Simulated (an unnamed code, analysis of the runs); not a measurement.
# Scatterers in a linear Ag chain, part 6 of 6

Which defect blocks the current most, and in which spin?

unnamed code; DFT LDA, plane waves, PAW; relaxation of a chain's period (the session's first sound run).

So far, transmission at the energy nearest the Fermi level, one spin: step 5 (transmission between the leads, 14 atoms, defect SS set into the chain) 0.466; step 8 (the open system, 14 atoms, defect CO placed at the side, bridge site) 0.218; step 11 (the open system, 12 atoms, defect one Ag replaced by K) 0.409.

**12. Landauer integrals, 12 atoms**

This step: Landauer integrals over the computed T(E), interpolated linearly between its energies (analysis of the runs above).

This step gave:

```yaml
conductance_at_300_k_interpolated_from_t_e: 0.4075 G₀
thermopower_at_300_k: -1.964 μV/K
lorenz_number_over_l0: 0.9827
```

T(E) held rigid; rough near sharp steps of T(E). Conductance at 300 K against shift of the leads' level:

shift of the leads' level (eV), log10 conductance at 300 K (G₀) and a bar from the least value:
```
    -1.30       -2.5 
    -1.15       -1.1 ##################
    -1.00       -0.9 ####################
    -0.90       -0.8 ######################
    -0.75       -0.8 ######################
    -0.60       -0.8 ######################
    -0.45       -0.7 #######################
    -0.30       -0.5 #########################
    -0.20       -0.5 ##########################
    -0.05       -0.4 ###########################
     0.10       -0.4 ###########################
     0.25       -0.4 ###########################
     0.40       -0.4 ##########################
     0.55       -0.4 ##########################
     0.65       -0.4 ###########################
     0.80       -0.4 ###########################
     0.95       -0.3 ############################
     1.10       -0.3 ############################
     1.25       -0.2 #############################
     1.35       -0.2 #############################
     1.50       -0.2 ##############################
     1.65       -0.1 ##############################
```

T(E) held rigid; rough near sharp steps of T(E). Thermopower at 300 K against shift of the leads' level:

shift of the leads' level (eV), thermopower at 300 K (μV/K) and a bar from the least value:
```
    -1.30       -366 
    -1.20        -91 ######################
    -1.15        -34 ###########################
    -1.05        -29 ###########################
    -1.00        -25 ############################
    -0.90         -7 #############################
    -0.80          4 ##############################
    -0.75          4 ##############################
    -0.65         -2 #############################
    -0.60         -7 #############################
    -0.50        -14 #############################
    -0.40        -17 ############################
    -0.35        -17 ############################
    -0.25        -14 #############################
    -0.20        -11 #############################
    -0.10         -6 #############################
     0.00         -2 ##############################
     0.05          0 ##############################
     0.15          2 ##############################
     0.20          2 ##############################
     0.30          2 ##############################
     0.35          1 ##############################
     0.45          0 ##############################
     0.55         -1 ##############################
     0.60         -2 #############################
     0.70         -3 #############################
     0.75         -4 #############################
     0.85         -5 #############################
     0.95         -5 #############################
     1.00         -5 #############################
     1.10         -5 #############################
     1.15         -5 #############################
     1.25         -5 #############################
     1.35         -5 #############################
     1.40         -5 #############################
     1.50         -4 #############################
     1.55         -4 #############################
     1.65         -4 #############################
```

The two levels move by half the bias each and T(E) is held rigid. The current from the zero-bias T(E) by bias:

| bias (V) | current from the zero-bias T(E) (μA) |
| --- | --- |
| 0.000 | 0 |
| 0.100 | 3.15 |
| 0.200 | 6.26 |
| 0.300 | 9.30 |
| 0.400 | 12.2 |
| 0.500 | 15.1 |
| 0.600 | 17.7 |
| 0.700 | 20.3 |
| 0.800 | 22.7 |
| 0.900 | 25.0 |
| 1.000 | 27.2 |
| 1.100 | 29.4 |
| 1.200 | 31.6 |
| 1.300 | 33.7 |
| 1.400 | 35.8 |
| 1.500 | 38.0 |
| 1.600 | 40.3 |
| 1.700 | 42.6 |
| 1.800 | 45.0 |
| 1.900 | 47.4 |
| 2.000 | 49.8 |

The thermopower is -1.96 μV/K. The Lorenz ratio is 0.98, where the Wiedemann-Franz law gives 1. Moving the level by up to 0.1 eV either way gives -6.2 to 0.77 μV/K.

**13. The same system on other settings: output.transmission.reduced_basis = false**

This step: DFT LDA, plane waves, PAW; transmission of a junction in a chain; changed: output.transmission.reduced_basis = false (unnamed code).

System of this step: linear Ag chain, SS set into the chain. The cell holds 14 atoms: 12 Ag and 2 S. Its edges and angles: a = 7.500 Å, b = 7.500 Å, c = 34.581 Å, α = 90.0°, β = 90.0°, γ = 90.0°. Regions: held atoms, 7 atoms (7 Ag); free atoms, 7 atoms (5 Ag and 2 S). Vacuum lies along a and b. The structure's axis is c.

The atoms of the transmission run (SS set into the chain) are kept and the input is varied, to see whether the result depends on it. The ELF is not written this time.

Input file input.yaml:

```yaml
crystal:
  lattice:
    - [7.5, 0.0, 0.0]
    - [0.0, 7.5, 0.0]
    - [0.0, 0.0, 34.5814161237]
  atoms:
    - { symbol: Ag, position: [0.5, 0.5, 0.0] }
    - { symbol: Ag, position: [0.5, 0.5, 0.073566527] }
    - { symbol: Ag, position: [0.5, 0.5, 0.147133054] }
    - { symbol: Ag, position: [0.5, 0.5, 0.22069958] }
    - { symbol: Ag, position: [0.496981442, 0.5, 0.2984614658] }
    - { symbol: Ag, position: [0.5211286451, 0.5, 0.376067499] }
    - { symbol: Ag, position: [0.5055661341, 0.5, 0.4534959076] }
    - { symbol: Ag, position: [0.4932613306, 0.5, 0.6240267421] }
    - { symbol: Ag, position: [0.4787916206, 0.5, 0.7013993447] }
    - { symbol: Ag, position: [0.5, 0.5, 0.77930042] }
    - { symbol: Ag, position: [0.5, 0.5, 0.852866946] }
    - { symbol: Ag, position: [0.5, 0.5, 0.926433473] }
    - { symbol: S, position: [0.5964746911, 0.5, 0.5191424271] }
    - { symbol: S, position: [0.4029330019, 0.5, 0.5583215794] }
kpoints:
  mp_grid: { grid: [1, 1, 4] }
scf:
  occupations: { method: fermi_dirac, width: 0.05 }
hamiltonian:
  xc: lda
output:
  transmission:
    e_range: [-2, 2]
    de: 0.035
    kmesh: [1, 1]
    reduced_basis: false
    leads: [[11, 0]]
  dos: { projected: true, e_range: [-4, 3] }
  write_potential: true
  write_density: true
  volumetric_format: npy
```

Started as:

```sh
> dft run input.yaml --threads 4 --pin off --max-ram 8192MiB --backend cpu --events-out ev --progress --plain --runs-dir out
```

Numbers of over 12 decimals in the logs are rounded to 6 here.

What it wrote:

```text
[...]
Crystal: 14 atoms, lattice volume = 1945.205 Å³
Basis set: ecut = 420 eV, 38051 PW (Γ)
Bands: 144, of which v1, the nominal top of the filled ones, is band 120 counted from 1 (119 counted from 0)
Symmetry: 2 space group operations
[...]
k-points: 3 of 4 (time reversal used)
[...]
SCF iter   1: F=—  HF=-91212.092327 eV  |F-HF|=—  |Δ(HF+E_count)|=         —  Δρ=5.90e-3  dr2=3.24e0  ethr=1.77e-3  ⟨swp⟩=8.7  Hψ=1993  notcnv=0  defer=9
[...]
SCF iter  16: F=-91211.939139 eV  HF=-91211.939140 eV  |F-HF|=4.42e-8  |Δ(HF+E_count)|=   2.55e-8  Δρ=1.22e-6  dr2=5.63e-8  ethr=4.17e-11  ⟨swp⟩=14.7  Hψ=1578  notcnv=0
SCF 1 converged in 16 iterations: F = -91211.939139 eV  dr2 = 5.63e-8
[...]
transmission: 12 of 44 steps passed
transmission: 20 of 44 steps passed
[...]
transmission: 44 of 44 steps passed
[...]
SCF converged after 16 iterations
Free energy (F): -91211.939139 eV
[...]
Internal energy: -91211.813924 eV  (E = F + TS)
E sigma→0 (E₀):  -91211.876532 eV
Entropy (-TS):   -0.125216 eV (-8.944 meV/atom)
Fermi energy:    -2.978253 eV
[...]
--- Band table (eV) ---
  k-point 0: bands = [... 116 lower, -3.6905, -3.6549, -3.2175, -3.0573, -2.9890, -2.4341, -1.9995, -1.1399, ... 20 higher]
  k-point 1: bands = [... 116 lower, -3.7640, -3.5701, -3.3040, -2.9890, -2.9634, -2.5158, -1.9194, -1.2115, ... 20 higher]
  k-point 2: bands = [... 116 lower, -3.8321, -3.4920, -3.3921, -2.9890, -2.8763, -2.6041, -1.8419, -1.2854, ... 20 higher]
--- Transmission ---
  basis      : 497 plane waves across, 44 finite elements along
  points     : 1, standing for a mesh of 1 x 1
[...]
filled         : 0.9 meV under the level at which it is neutral
    channels       : 1.000000e0 a spin
[...]
junction   : crystal 0 to crystal 0, 0.57 to 32.61 Å
    transmission   : 4.663963e-1 a spin
    conductance    : 6.3819e13 S/m² at 300 K (6.3768e13 on every other energy)
[...]
resistance     : 8.4097e-3 Ω µm² beyond half of each lead's own
```

Elapsed: 6.8 min, on 4 threads of Arm Neoverse V2, shared host; peak memory 3.7 GiB; 26 min of CPU time.

Numbers from this step:

- energy at zero smearing: -91211.8765 eV
- transmission at the energy nearest the Fermi level, one spin: 0.4664
- step of the lead's Hamiltonian: 22.5 meV
- conductance of the junction: 0.4633 G₀

Transmission, one spin against energy, zero at the Fermi level:

| energy (eV) | transmission, one spin |
| --- | --- |
| -2.000 | 0.368 |
| -1.895 | 0.0779 |
| -1.790 | 0.0142 |
| -1.685 | 0.00189 |
| -1.615 | 2.1e-4 |
| -1.510 | 1.1e-5 |
| -1.405 | 0 |
| -1.300 | 0 |
| -1.195 | 0 |
| -1.090 | 0.0115 |
| -0.985 | 0.299 |
| -0.915 | 0.884 |
| -0.810 | 0.974 |
| -0.705 | 0.929 |
| -0.600 | 0.812 |
| -0.495 | 0.711 |
| -0.390 | 0.648 |
| -0.285 | 0.604 |
| -0.215 | 0.574 |
| -0.110 | 0.524 |
| -0.005 | 0.466 |
| 0.100 | 0.406 |
| 0.205 | 0.349 |
| 0.310 | 0.298 |
| 0.415 | 0.256 |
| 0.485 | 0.232 |
| 0.590 | 0.203 |
| 0.695 | 0.180 |
| 0.800 | 0.162 |
| 0.905 | 0.148 |
| 1.010 | 0.137 |
| 1.115 | 0.128 |
| 1.185 | 0.123 |
| 1.290 | 0.116 |
| 1.395 | 0.110 |
| 1.500 | 0.105 |
| 1.605 | 0.0999 |
| 1.710 | 0.0950 |
| 1.815 | 0.0899 |
| 1.885 | 0.0865 |

Open channels of the lead, one spin against energy, zero at the Fermi level:

| energy (eV) | open channels of the lead, one spin |
| --- | --- |
| -2.000 | 3 |
| -1.895 | 3 |
| -1.790 | 3 |
| -1.685 | 3 |
| -1.615 | 1 |
| -1.510 | 1 |
| -1.405 | 0 |
| -1.300 | 0 |
| -1.195 | 0 |
| -1.090 | 1 |
| -0.985 | 1 |
| -0.915 | 1 |
| -0.810 | 1 |
| -0.705 | 1 |
| -0.600 | 1 |
| -0.495 | 1 |
| -0.390 | 1 |
| -0.285 | 1 |
| -0.215 | 1 |
| -0.110 | 1 |
| -0.005 | 1 |
| 0.100 | 1 |
| 0.205 | 1 |
| 0.310 | 1 |
| 0.415 | 1 |
| 0.485 | 1 |
| 0.590 | 1 |
| 0.695 | 1 |
| 0.800 | 1 |
| 0.905 | 1 |
| 1.010 | 1 |
| 1.115 | 1 |
| 1.185 | 1 |
| 1.290 | 1 |
| 1.395 | 1 |
| 1.500 | 1 |
| 1.605 | 1 |
| 1.710 | 1 |
| 1.815 | 1 |
| 1.885 | 1 |

It took 6.8 min against 72 s for the run it varies, and the conductance is 0.463 G₀ against 0.463 G₀.

The transmission at the energy nearest the Fermi level, one spin, channels at the energy nearest the Fermi level, one spin, step of the lead's Hamiltonian and conductance of the junction stay within 0.2 % plus 0.001 of the run it varies.

**14. What came out**

```
conductance of the perfect wire                 : 1.000 G₀
conductance, SS set into the chain              : 0.463 G₀
thermopower, SS set into the chain              : 8.91 μV/K
conductance, CO placed at the side, bridge site : 0.218 G₀
thermopower, CO placed at the side, bridge site : -0.788 μV/K
conductance, one Ag replaced by K               : 0.408 G₀
thermopower, one Ag replaced by K               : -1.96 μV/K
```

The lowest conductance comes with CO placed at the side, bridge site (0.218 G₀) and the highest with SS set into the chain (0.463 G₀). With SS set into the chain, 46 % of the conductance of that run's own lead (1.000 G₀) is left. With CO placed at the side, bridge site, 22 % of the conductance of that run's own lead (1.000 G₀) is left, so it blocks most of the current. With one Ag replaced by K, 41 % of the conductance of that run's own lead (1.000 G₀) is left. Transport is coherent and elastic here: the atoms are frozen, so scattering by vibrations plays no part. With CO placed at the side, bridge site several atoms of the wire itself moved far in the relaxation, so the changed stretch between the held leads may scatter as well as the defect. Adsorbates are named by the site where they were placed; the distances after each relaxation show where they ended. The free region is short: held atoms still bear up to 0.6 eV/Å after a relaxation, and in that cell it isn't centred on the defect. In 2 runs the program finds the step of the lead's Hamiltonian too large, so longer leads may change the transmission. The program marked the mesh across the current as unconverged: one point across may be too few, as where atoms come near their images or a face has no vacuum. The lead's cell of one atom keeps the chain straight and evenly spaced; a zigzag or dimerised form may lie lower.

[Logs are printed without paths, hosts, clocks, repeated set-up lines and the standing remarks that a program may print on its own settings, such as how far it seeks lower states.]

[Hosts, paths, dates, database ids (printed as entryN), source tags and the programs' standing remarks are cut or masked in the printed files.]
